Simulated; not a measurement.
# Gate voltage at the highest density: blue phosphorene under Hf2CO2 MXene, AC

A layer charged from two gates alike needs a voltage that grows with the carrier density; the slope is e over the total capacitance.

Set-up. Plane waves with PAW datasets (the program's set soft_2), PBE-D3(BJ); isolated slab, charged sheets 4 Å from the outer atoms behind model barriers, atoms held, Fermi-Dirac smearing of 0.05 eV. The voltage is that of the gates (their mean) against the layer's Fermi level, from the uncharged case, which has a gap of 0.94 eV.

| run | added electrons (10¹³ per cm²) | gate voltage (V) |
| --- | --- | --- |
| run 1 | 0.50 | 0.53 |
| run 2 | 2.00 | 1.05 |
| run 3 | 6.00 | ? |

Q: Estimate the withheld value from the rows shown.

Two rows fix a line: slope = (1.05 − 0.53) / (2.00 − 0.50) = 0.3467, intercept 0.3566. The capacitance is 1.602/0.3467 = 4.62 µF/cm², against 4.43 µF/cm² for plates 4 Å apart in vacuum on both sides; it is the larger, as where the added charge has its centre outside the outer atoms (not examined here). The intercept is mostly the shift of the Fermi level from inside the gap to the band edge. At 6.00 it gives 0.3467 × 6.00 + 0.3566 = 2.44 V, beyond the rows fitted. Rounding of the rows alone allows about ±0.032 V there; two rows can't show whether the line holds.

The run itself gives 2.27 V: a miss of −0.17 V, or 7.5 % of the value. The capacitance rises towards the highest density.

**Limits.** The gates are model sheets, not atoms, and low densities sample few k-points. Spin-orbit coupling is left out, which changes the bands of elements this heavy.

Measured cost of this study's runs, whether or not they are used above (PBE-D3(BJ), Hf2P2CO2, 7 atoms, cutoff 420 eV), all on 4 threads of Arm Neoverse V1, shared host:

| run | charge | k-mesh | wall time |
| --- | --- | --- | --- |
| cell relaxation | 0 | 12×12×1 | 2.8 min |
| SCF, bands and DOS | 0 | 66×66×1 | 7.6 min |
| SCF and bands | -0.00461 | 66×66×1 | 9.2 min |
| SCF and bands | +0.00461 | 66×66×1 | 9 min |
| SCF and bands | -0.01844 | 66×66×1 | 8.3 min |
| SCF and bands | +0.01844 | 66×66×1 | 8.4 min |
| SCF, bands and DOS | -0.05532 | 66×66×1 | 8.6 min |
| SCF, bands and DOS | +0.05532 | 66×66×1 | 8.8 min |
